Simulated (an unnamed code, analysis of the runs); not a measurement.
# From contact to tunnelling in a linear Tl chain, part 2 of 4

How fast does the current decay across a gap in a linear Tl chain?

unnamed code; DFT PBE, plane waves, PAW; relaxation of a chain's period (the session's first sound run).

So far. Step 2 (Relaxation of atoms and period): The cell's length comes to 3.027 Å with no moment. That is +12 % against the start, more than a small adjustment. Step 3 (Bands of the perfect wire): At the computed energy nearest the Fermi level there are 3 channels a spin, and the thermal average gives 2.99 G₀.

## 4. The open system, stretch of the bond -0.2 Å, k-mesh 1×1×4

This step: DFT PBE, plane waves, PAW; transmission of a junction in a chain (unnamed code).

System of this step: linear Tl chain. The cell holds 12 atoms: 12 Tl. Its edges and angles: a = 7.500 Å, b = 7.500 Å, c = 36.123 Å, α = 90.0°, β = 90.0°, γ = 90.0°. Vacuum lies along a and b. The structure's axis is c.

The cell is now read as a scatterer between two semi-infinite leads, named by two sites one period apart. The scattering states in its self-consistent potential are matched to the leads' states at each energy. One point across is taken, as for a wire in vacuum.

The input, input.yaml:

```yaml
crystal:
  lattice:
    - [7.5, 0.0, 0.0]
    - [0.0, 7.5, 0.0]
    - [0.0, 0.0, 36.1228172029]
  atoms:
    - { symbol: Tl, position: [0.5, 0.5, 0.0] }
    - { symbol: Tl, position: [0.5, 0.5, 0.083794722] }
    - { symbol: Tl, position: [0.5, 0.5, 0.167589444] }
    - { symbol: Tl, position: [0.5, 0.5, 0.251384167] }
    - { symbol: Tl, position: [0.5, 0.5, 0.335178889] }
    - { symbol: Tl, position: [0.5, 0.5, 0.418973611] }
    - { symbol: Tl, position: [0.5, 0.5, 0.497231667] }
    - { symbol: Tl, position: [0.5, 0.5, 0.581026389] }
    - { symbol: Tl, position: [0.5, 0.5, 0.664821111] }
    - { symbol: Tl, position: [0.5, 0.5, 0.748615833] }
    - { symbol: Tl, position: [0.5, 0.5, 0.832410556] }
    - { symbol: Tl, position: [0.5, 0.5, 0.916205278] }
kpoints:
  mp_grid: { grid: [1, 1, 4] }
scf:
  occupations: { method: fermi_dirac, width: 0.05 }
hamiltonian:
  xc: pbe
output:
  transmission:
    e_range: [-2, 2]
    de: 0.035
    kmesh: [1, 1]
    reduced_basis: true
    leads: [[11, 0]]
  dos: { projected: true, e_range: [-4, 3] }
  write_potential: true
  write_density: true
  volumetric_format: npy
```

Run with:

```bash
dft run input.yaml --threads 4 --pin off --max-ram 8192MiB --backend cpu --events-out ev --progress --plain --runs-dir out
```

Numbers of over 12 decimals in the logs are rounded to 6 here.

What it wrote:

```text
[...]
Crystal: 12 atoms, lattice volume = 2031.908 Å³
Basis set: ecut = 420 eV, 39777 PW (Γ)
Bands: 94, of which v1, the nominal top of the filled ones, is band 78 counted from 1 (77 counted from 0)
Symmetry: 16 space group operations
[...]
k-points: 3 of 4
[...]
SCF iter   1: F=—  HF=-137317.214538 eV  |F-HF|=—  |Δ(HF+E_count)|=         —  Δρ=9.78e-4  dr2=7.62e-2  ethr=1.77e-3  ⟨swp⟩=5.3  Hψ=876  notcnv=0
[...]
SCF iter   9: F=-137317.235502 eV  HF=-137317.235502 eV  |F-HF|=1.92e-8  |Δ(HF+E_count)|=   8.70e-8  Δρ=7.92e-7  dr2=4.08e-8  ethr=6.41e-11  ⟨swp⟩=3.3  Hψ=659  notcnv=0
the search or the solves at the SCF's close seem to have found levels that the self-consistency loop had missed (the run counts 2). By its estimate they hold under 1e-12 electrons; where the run keeps them, the occupations were computed again with them
SCF 1 converged in 9 iterations: F = -137317.235502 eV  dr2 = 4.08e-8
[...]
transmission: 45 of 270 steps passed
transmission: 90 of 270 steps passed
[...]
transmission: 270 of 270 steps passed
WARN: The output density's exchange-correlation potential varies sharply where the density is thin. Do not read a vacuum level from v_tot or v_xc, or from such a field of the output density. On a cell that repeats whose density bears no net charge and no dipole along the vacuum's axis use v_es (v_loc + v_h of the components); under efield.dipole_correction with no amplitude use v_es + v_field, which holds any externa [...]
SCF converged after 9 iterations
Free energy (F): -137317.235502 eV
[...]
Internal energy: -137316.969105 eV  (E = F + TS)
E sigma→0 (E₀):  -137317.102304 eV
Entropy (-TS):   -0.266397 eV (-22.200 meV/atom)
Fermi energy:    -0.709704 eV
[...]
--- Band table (eV) ---
  k-point 0: bands = [... 74 lower, -0.8543, -0.8356, -0.8098, -0.7149, -0.7149, -0.7063, -0.7063, -0.3100, ... 12 higher]
  k-point 1: bands = [... 74 lower, -0.8454, -0.8454, -0.7730, -0.7730, -0.6311, -0.6311, -0.4218, -0.4218, ... 12 higher]
  k-point 2: bands = [... 74 lower, -0.8226, -0.8226, -0.8135, -0.8135, -0.5445, -0.5445, -0.5244, -0.5244, ... 12 higher]
--- Transmission ---
  basis      : 497 plane waves across, 45 finite elements along
  points     : 1, standing for a mesh of 1 x 1
[...]
crystal 0  : Tl1, at the sites [11, 0], period 3.0269 Å, over 36.32 Å; its Hamiltonian steps by up to 0.1 meV
[...]
filled         : 3.7 meV over the level at which it is neutral
    channels       : 3.000000e0 a spin
[...]
junction   : crystal 0 to crystal 0, -1.51 to 31.58 Å
    transmission   : 2.979950e0 a spin
    error estimate : 2.313451e-4 a spin from the reduction of the transverse basis, at the most 4.091266e-4 at -0.075000 eV
    conductance    : 4.0838e14 S/m² at 300 K (4.1326e14 on every other energy)
    error estimate : 1.2 % from the energy spacing and 0.0 % from band edges of the leads and from resonances (wavevectors taken as independent; lower de), 0.0 % from the reduction of the transverse basis, 0.0 % from the steps of its leads' Hamiltonians or their offsets (lay more layers), 0.1 % from the distance to neutral
    resistance     : 2.1081e-5 Ω µm² beyond half of each lead's own
```

The job ended after 37 s (4 threads of Intel Xeon Platinum 8488C (Sapphire Rapids), shared host; peak memory 3.1 GiB).

Numbers from this step:

- energy at zero smearing: -137317.1023 eV
- transmission at the energy nearest the Fermi level, one spin: 2.980
- step of the lead's Hamiltonian: 0.1 meV
- conductance of the lead as this run defines it: 2.991 G₀
- conductance of the junction: 2.965 G₀

Transmission, one spin against energy, zero at the Fermi level:

```tsv
energy (eV)	transmission, one spin
-2.000	0
-1.895	0
-1.790	0
-1.685	0
-1.615	0
-1.510	0
-1.405	0
-1.300	0
-1.195	0
-1.090	0.999
-0.985	0.999
-0.915	0.999
-0.810	0.999
-0.705	0.999
-0.600	0.999
-0.495	0.999
-0.390	0.998
-0.285	0.998
-0.215	0.998
-0.110	2.91
-0.005	2.98
0.100	2.97
0.205	2.95
0.310	2.93
0.415	2.92
0.485	2.92
0.590	2.92
0.695	2.92
0.800	2.92
0.905	2.93
1.010	2.93
1.115	2.93
1.185	2.93
1.290	2.94
1.395	2.94
1.500	2.94
1.605	2.94
1.710	2.94
1.815	2.94
1.885	2.93
```

The open channels of the lead, one spin by energy, zero at the Fermi level:

energy (eV), open channels of the lead, one spin and a bar:
```
   -1.195       0.00 
   -0.985       1.00 ##########
   -0.810       1.00 ##########
   -0.600       1.00 ##########
   -0.390       1.00 ##########
   -0.215       1.00 ##########
   -0.005       3.00 ##############################
    0.205       3.00 ##############################
    0.415       3.00 ##############################
    0.590       3.00 ##############################
    0.800       3.00 ##############################
    1.010       3.00 ##############################
    1.185       3.00 ##############################
    1.395       3.00 ##############################
    1.605       3.00 ##############################
    1.815       3.00 ##############################
```

Projected DOS an atom over height of the atomic layer and energy from the Fermi level. Layers: Tl Tl Tl Tl Tl Tl Tl Tl Tl Tl Tl Tl (hydrogen named only where alone); broadened by a Gaussian of 0.15 eV, since few k-points sample the long cell.

Ten even steps from '0' (0.00 states/eV) to '9' (2.24 states/eV), each cell a mean:
```
343533534344
453533535444
454544545455
645544554655
667666676677
999899899999
999899899999
222233222222
111111111111
111111111111
111111111111
000000000000
000000000000
000000000000
000000000000
000000000000
000000000000
000000000000
000000000000
000000000000
000011000000
112233221111
```
Columns: height of the atomic layer (Å) from 3.03 to 36.1; rows upwards: energy from the Fermi level (eV) from -3.98 to 1.47.

By hand: the program gives 4.0838 × 10^14 S/m² over the cell's cross-section of 56.25 Å² = 5.625 × 10^-19 m², so one cell conducts 2.297 × 10^-4 S. Divided by G0 = 2e²/h = 7.748 × 10^-5 S this is 2.96 G0, a resistance of 4.35 kΩ.

The conductance is 2.96 G₀, with 3 channels a spin open in the lead. The lead's Hamiltonian steps by 0.1 meV, which the program lets pass, though it counts in the error estimate.

## 5. Transmission, stretch of the bond 0.3 Å, k-mesh 1×1×4

The bond is now opened by 0.3 Å, the other bonds kept.

The cell differs from the one that the last finished run ended in (c 36.123 → 36.623 Å).

input.yaml, the sections that differ from step 4:

```yaml
crystal:
  lattice:
    - [7.5, 0.0, 0.0]
    - [0.0, 7.5, 0.0]
    - [0.0, 0.0, 36.6228172029]
  atoms:
    - { symbol: Tl, position: [0.5, 0.5, 0.0] }
    - { symbol: Tl, position: [0.5, 0.5, 0.082650699] }
    - { symbol: Tl, position: [0.5, 0.5, 0.165301398] }
    - { symbol: Tl, position: [0.5, 0.5, 0.247952096] }
    - { symbol: Tl, position: [0.5, 0.5, 0.330602795] }
    - { symbol: Tl, position: [0.5, 0.5, 0.413253494] }
    - { symbol: Tl, position: [0.5, 0.5, 0.504095807] }
    - { symbol: Tl, position: [0.5, 0.5, 0.586746506] }
    - { symbol: Tl, position: [0.5, 0.5, 0.669397205] }
    - { symbol: Tl, position: [0.5, 0.5, 0.752047904] }
    - { symbol: Tl, position: [0.5, 0.5, 0.834698602] }
    - { symbol: Tl, position: [0.5, 0.5, 0.917349301] }
# kpoints, scf, hamiltonian, output: as in step 4
```

What it wrote:

```text
[...]
Crystal: 12 atoms, lattice volume = 2060.033 Å³
Basis set: ecut = 420 eV, 40227 PW (Γ)
Bands: 94, of which v1, the nominal top of the filled ones, is band 78 counted from 1 (77 counted from 0)
Symmetry: 16 space group operations
[...]
k-points: 3 of 4
[...]
SCF iter   1: F=—  HF=-137317.247614 eV  |F-HF|=—  |Δ(HF+E_count)|=         —  Δρ=9.31e-4  dr2=8.89e-2  ethr=1.77e-3  ⟨swp⟩=4.7  Hψ=877  notcnv=0
[...]
SCF iter   9: F=-137317.274503 eV  HF=-137317.274503 eV  |F-HF|=3.33e-8  |Δ(HF+E_count)|=   4.29e-8  Δρ=8.33e-7  dr2=6.40e-8  ethr=6.41e-11  ⟨swp⟩=4.3  Hψ=610  notcnv=0
SCF 1 converged in 9 iterations: F = -137317.274503 eV  dr2 = 6.40e-8
[...]
transmission: 46 of 276 steps passed
transmission: 92 of 276 steps passed
[...]
transmission: 276 of 276 steps passed
[...]
SCF converged after 9 iterations
Free energy (F): -137317.274503 eV
[...]
Internal energy: -137317.006459 eV  (E = F + TS)
E sigma→0 (E₀):  -137317.140481 eV
Entropy (-TS):   -0.268044 eV (-22.337 meV/atom)
Fermi energy:    -0.705489 eV
[...]
--- Band table (eV) ---
  k-point 0: bands = [... 74 lower, -0.8805, -0.8424, -0.8424, -0.7110, -0.7110, -0.6979, -0.6979, -0.3279, ... 12 higher]
  k-point 1: bands = [... 74 lower, -0.8339, -0.8339, -0.7641, -0.7641, -0.6285, -0.6285, -0.4719, -0.4276, ... 12 higher]
  k-point 2: bands = [... 74 lower, -0.8139, -0.8139, -0.8011, -0.8011, -0.5501, -0.5501, -0.5209, -0.5209, ... 12 higher]
--- Transmission ---
  basis      : 497 plane waves across, 46 finite elements along
  points     : 1, standing for a mesh of 1 x 1
[...]
filled         : 10.9 meV over the level at which it is neutral
    channels       : 3.000000e0 a spin
[...]
junction   : crystal 0 to crystal 0, -1.51 to 32.08 Å
    transmission   : 2.943367e0 a spin
[...]
conductance    : 4.0262e14 S/m² at 300 K (4.0292e14 on every other energy)
[...]
resistance     : 5.7874e-5 Ω µm² beyond half of each lead's own
```

Elapsed: 26 s, on 4 threads; peak memory 3.1 GiB.

Numbers from this step:

| Quantity | Value |
| --- | --- |
| energy at zero smearing | -137317.1405 eV |
| transmission at the energy nearest the Fermi level, one spin | 2.943 |
| step of the lead's Hamiltonian | 0.4 meV |
| conductance of the lead as this run defines it | 2.993 G₀ |
| conductance of the junction | 2.923 G₀ |

Table of transmission, one spin by energy, zero at the Fermi level:

energy (eV), transmission, one spin and a bar:
```
    -2.00       0.00 
    -1.90       0.00 
    -1.79       0.00 
    -1.69       0.00 
    -1.58       0.00 
    -1.48       0.00 
    -1.37       0.00 
    -1.23       0.00 
    -1.12       0.97 ##########
    -1.02       0.99 ##########
    -0.92       0.99 ##########
    -0.81       0.99 ##########
    -0.70       0.99 ##########
    -0.60       0.99 ##########
    -0.49       0.99 ##########
    -0.39       0.99 ##########
    -0.28       0.99 ##########
    -0.18       0.99 ##########
    -0.07       2.91 ##############################
    -0.01       2.94 ##############################
     0.07       2.93 ##############################
     0.17       2.89 #############################
     0.28       2.84 #############################
     0.38       2.82 #############################
     0.48       2.81 #############################
     0.59       2.81 #############################
     0.69       2.81 #############################
     0.80       2.82 #############################
     0.91       2.83 #############################
     1.01       2.83 #############################
     1.11       2.84 #############################
     1.22       2.84 #############################
     1.36       2.84 #############################
     1.47       2.84 #############################
     1.57       2.84 #############################
     1.68       2.84 #############################
     1.78       2.83 #############################
     1.89       2.82 #############################
     1.99       2.82 #############################
```

Projected DOS an atom over height of the atomic layer and energy from the Fermi level. Layers: Tl Tl Tl Tl Tl Tl Tl Tl Tl Tl Tl Tl (hydrogen named only where alone); broadened by a Gaussian of 0.15 eV, since few k-points sample the long cell.

Values in states/eV, 22 rows by 12 columns, each cell a mean:
```
0.95 1.00 0.92 1.05 0.82 1.16 1.16 0.82 1.05 0.92 1.00 0.95
0.98 1.18 0.87 1.25 0.79 1.27 1.27 0.79 1.25 0.87 1.18 0.98
1.07 1.24 0.96 1.36 0.81 1.38 1.38 0.81 1.36 0.96 1.24 1.07
1.33 1.05 1.41 1.23 1.08 1.46 1.46 1.08 1.23 1.41 1.05 1.33
1.49 1.53 1.68 1.25 1.62 1.73 1.73 1.62 1.25 1.68 1.53 1.49
2.11 2.15 1.99 2.02 2.48 2.24 2.24 2.48 2.02 1.99 2.15 2.11
2.14 2.06 2.01 2.08 2.21 1.96 1.96 2.21 2.08 2.01 2.06 2.14
0.63 0.65 0.66 0.66 0.63 0.57 0.57 0.63 0.66 0.66 0.65 0.63
0.20 0.22 0.26 0.29 0.29 0.32 0.32 0.29 0.29 0.26 0.22 0.20
0.31 0.31 0.32 0.32 0.31 0.35 0.35 0.31 0.32 0.32 0.31 0.31
0.40 0.39 0.37 0.35 0.31 0.34 0.34 0.31 0.35 0.37 0.39 0.40
0.11 0.11 0.11 0.10 0.09 0.11 0.11 0.09 0.10 0.11 0.11 0.11
0.00 0.00 0.00 0.00 0.00 0.00 0.00 0.00 0.00 0.00 0.00 0.00
0.00 0.00 0.00 0.00 0.00 0.00 0.00 0.00 0.00 0.00 0.00 0.00
0.00 0.00 0.00 0.00 0.00 0.00 0.00 0.00 0.00 0.00 0.00 0.00
0.00 0.00 0.00 0.00 0.00 0.00 0.00 0.00 0.00 0.00 0.00 0.00
0.00 0.00 0.00 0.00 0.00 0.00 0.00 0.00 0.00 0.00 0.00 0.00
0.00 0.00 0.00 0.00 0.00 0.00 0.00 0.00 0.00 0.00 0.00 0.00
0.00 0.00 0.00 0.00 0.00 0.00 0.00 0.00 0.00 0.00 0.00 0.00
0.00 0.00 0.00 0.00 0.00 0.00 0.00 0.00 0.00 0.00 0.00 0.00
0.03 0.03 0.03 0.03 0.02 0.02 0.02 0.02 0.03 0.03 0.03 0.03
0.32 0.31 0.28 0.25 0.20 0.16 0.16 0.20 0.25 0.28 0.31 0.32
```
Columns: height of the atomic layer (Å) from 3.1e-9 to 33.6; rows upwards: energy from the Fermi level (eV) from -3.98 to 1.47.

The conductance is 2.92 G₀, with 3 channels a spin open in the lead. The conductance is 0.99 times that of the last run that gave one. The lead's Hamiltonian steps by 0.4 meV, which the program lets pass, though it counts in the error estimate.

## 6. Landauer integrals

This step: Landauer integrals over the computed T(E), interpolated linearly between its energies (analysis of the runs above).

Conductance and thermopower are moments of T(E) over the thermal window; sliding the window along E stands for a gate that leaves T(E) rigid.

Numbers from this step:

```
conductance at 300 K, interpolated from T(E) : 2.917 G₀
thermopower at 300 K                         : -2.938 μV/K
Lorenz number over L0                        : 0.9416
```

T(E) held rigid; rough near sharp steps of T(E). The conductance at 300 K by shift of the leads' level:

```tsv
shift of the leads' level (eV)	conductance at 300 K (G₀)
-1.30	0.0319
-1.20	0.570
-1.15	0.871
-1.05	0.980
-1.00	0.985
-0.90	0.989
-0.80	0.990
-0.75	0.990
-0.65	0.991
-0.60	0.991
-0.50	0.991
-0.40	0.990
-0.35	0.991
-0.25	1.01
-0.20	1.10
-0.10	2.37
0.00	2.92
0.05	2.93
0.15	2.89
0.20	2.87
0.30	2.84
0.35	2.82
0.45	2.81
0.55	2.81
0.60	2.81
0.70	2.81
0.75	2.82
0.85	2.82
0.95	2.83
1.00	2.83
1.10	2.84
1.15	2.84
1.25	2.84
1.35	2.84
1.40	2.84
1.50	2.84
1.55	2.84
1.65	2.84
```

T(E) held rigid; rough near sharp steps of T(E). Table of thermopower at 300 K by shift of the leads' level:

```tsv
shift of the leads' level (eV)	thermopower at 300 K (μV/K)
-1.30	-370
-1.20	-94.4
-1.10	-8.10
-1.00	-0.658
-0.90	-0.150
-0.80	-0.0639
-0.70	-0.0257
-0.60	-0.00392
-0.50	0.0101
-0.40	-0.0187
-0.30	-1.59
-0.20	-32.3
-0.10	-40.3
0.00	-2.94
0.10	0.787
0.25	0.922
0.35	0.562
0.45	0.212
0.55	-0.0210
0.65	-0.136
0.75	-0.172
0.85	-0.166
0.95	-0.145
1.05	-0.120
1.15	-0.0949
1.25	-0.0675
1.35	-0.0352
1.45	0.00438
1.55	0.0516
1.65	0.106
```

The two levels move by half the bias each and T(E) is held rigid. Current from the zero-bias T(E) against bias:

```tsv
bias (V)	current from the zero-bias T(E) (μA)
0.000	0
0.100	22.5
0.200	44.0
0.300	62.8
0.400	78.9
0.500	94.1
0.600	109
0.700	124
0.800	139
0.900	153
1.000	168
1.100	183
1.200	197
1.300	212
1.400	227
1.500	242
1.600	256
1.700	271
1.800	286
1.900	301
2.000	315
```

By hand, Mott's formula: S = −(π²k²T/3e) d ln T/dE, and π²k²T/3e = 7.33 μV/K × eV at 300 K. The computed T is 2.91 at -0.075 eV and 2.93 at +0.065 eV, so d ln T/dE ≈ 0.0522 per eV and S ≈ -0.383 μV/K, against -2.94 from the integrals.

The thermopower is -2.94 μV/K. The Lorenz ratio is 0.94, where the Wiedemann-Franz law gives 1. Moving the level by up to 0.1 eV either way gives -40 to 0.79 μV/K.

## 7. Transmission, stretch of the bond 0.7 Å, k-mesh 1×1×4

This step: DFT PBE, plane waves, PAW; transmission of a junction in a chain (unnamed code).

The bond is now opened by 0.7 Å, the other bonds kept.

The cell differs from the one that the last finished run ended in (c 36.623 → 37.023 Å).

input.yaml, the sections that differ from step 5:

```yaml
crystal:
  lattice:
    - [7.5, 0.0, 0.0]
    - [0.0, 7.5, 0.0]
    - [0.0, 0.0, 37.0228172029]
  atoms:
    - { symbol: Tl, position: [0.5, 0.5, 0.0] }
    - { symbol: Tl, position: [0.5, 0.5, 0.081757728] }
    - { symbol: Tl, position: [0.5, 0.5, 0.163515457] }
    - { symbol: Tl, position: [0.5, 0.5, 0.245273185] }
    - { symbol: Tl, position: [0.5, 0.5, 0.327030914] }
    - { symbol: Tl, position: [0.5, 0.5, 0.408788642] }
    - { symbol: Tl, position: [0.5, 0.5, 0.50945363] }
    - { symbol: Tl, position: [0.5, 0.5, 0.591211358] }
    - { symbol: Tl, position: [0.5, 0.5, 0.672969086] }
    - { symbol: Tl, position: [0.5, 0.5, 0.754726815] }
    - { symbol: Tl, position: [0.5, 0.5, 0.836484543] }
    - { symbol: Tl, position: [0.5, 0.5, 0.918242272] }
# kpoints, scf, hamiltonian, output: as in step 5
```

What it wrote:

```text
[...]
Crystal: 12 atoms, lattice volume = 2082.533 Å³
Basis set: ecut = 420 eV, 40739 PW (Γ)
Bands: 94, of which v1, the nominal top of the filled ones, is band 78 counted from 1 (77 counted from 0)
Symmetry: 16 space group operations
[...]
k-points: 3 of 4
[...]
basis      : 497 plane waves across, 46 finite elements along
  points     : 1, standing for a mesh of 1 x 1
[...]
filled         : 15.6 meV over the level at which it is neutral
    channels       : 3.000000e0 a spin
[...]
junction   : crystal 0 to crystal 0, -1.51 to 32.48 Å
    transmission   : 2.648668e0 a spin
[...]
conductance    : 3.5680e14 S/m² at 300 K (3.5673e14 on every other energy)
[...]
resistance     : 3.7772e-4 Ω µm² beyond half of each lead's own
[key lines of the parts left out:]
SCF converged after 10 iterations
Free energy (F): -137317.133392 eV
Fermi energy:    -0.714477 eV
```

It took 25 s on 4 threads; peak memory 3.1 GiB.

Table of transmission, one spin by energy, zero at the Fermi level:

energy (eV), transmission, one spin and a bar:
```
   -2.000       0.00 
   -1.895       0.00 
   -1.790       0.00 
   -1.685       0.00 
   -1.615       0.00 
   -1.510       0.00 
   -1.405       0.00 
   -1.300       0.00 
   -1.195       0.50 ######
   -1.090       0.80 #########
   -0.985       0.87 ##########
   -0.915       0.89 ##########
   -0.810       0.91 ##########
   -0.705       0.91 ##########
   -0.600       0.92 ##########
   -0.495       0.92 ##########
   -0.390       0.92 ##########
   -0.285       0.92 ##########
   -0.215       0.92 ##########
   -0.110       2.00 #######################
   -0.005       2.65 ##############################
    0.100       2.53 #############################
    0.205       2.34 ###########################
    0.310       2.21 #########################
    0.415       2.15 ########################
    0.485       2.14 ########################
    0.590       2.14 ########################
    0.695       2.16 ########################
    0.800       2.18 #########################
    0.905       2.20 #########################
    1.010       2.22 #########################
    1.115       2.24 #########################
    1.185       2.25 #########################
    1.290       2.26 ##########################
    1.395       2.26 ##########################
    1.500       2.26 ##########################
    1.605       2.26 ##########################
    1.710       2.25 #########################
    1.815       2.23 #########################
    1.885       2.22 #########################
```

The conductance is 2.59 G₀, with 3 channels a spin open in the lead. The conductance is 0.89 times that of the last run that gave one. The lead's Hamiltonian steps by 1.1 meV, which the program lets pass, though it counts in the error estimate.

(Continued in part 3 of 4.)

[Logs are printed without paths, hosts, clocks, repeated set-up lines and the standing remarks that a program may print on its own settings, such as how far it seeks lower states.]

[Hosts, paths, dates, database ids (printed as entryN), source tags and the programs' standing remarks are cut or masked in the printed files.]
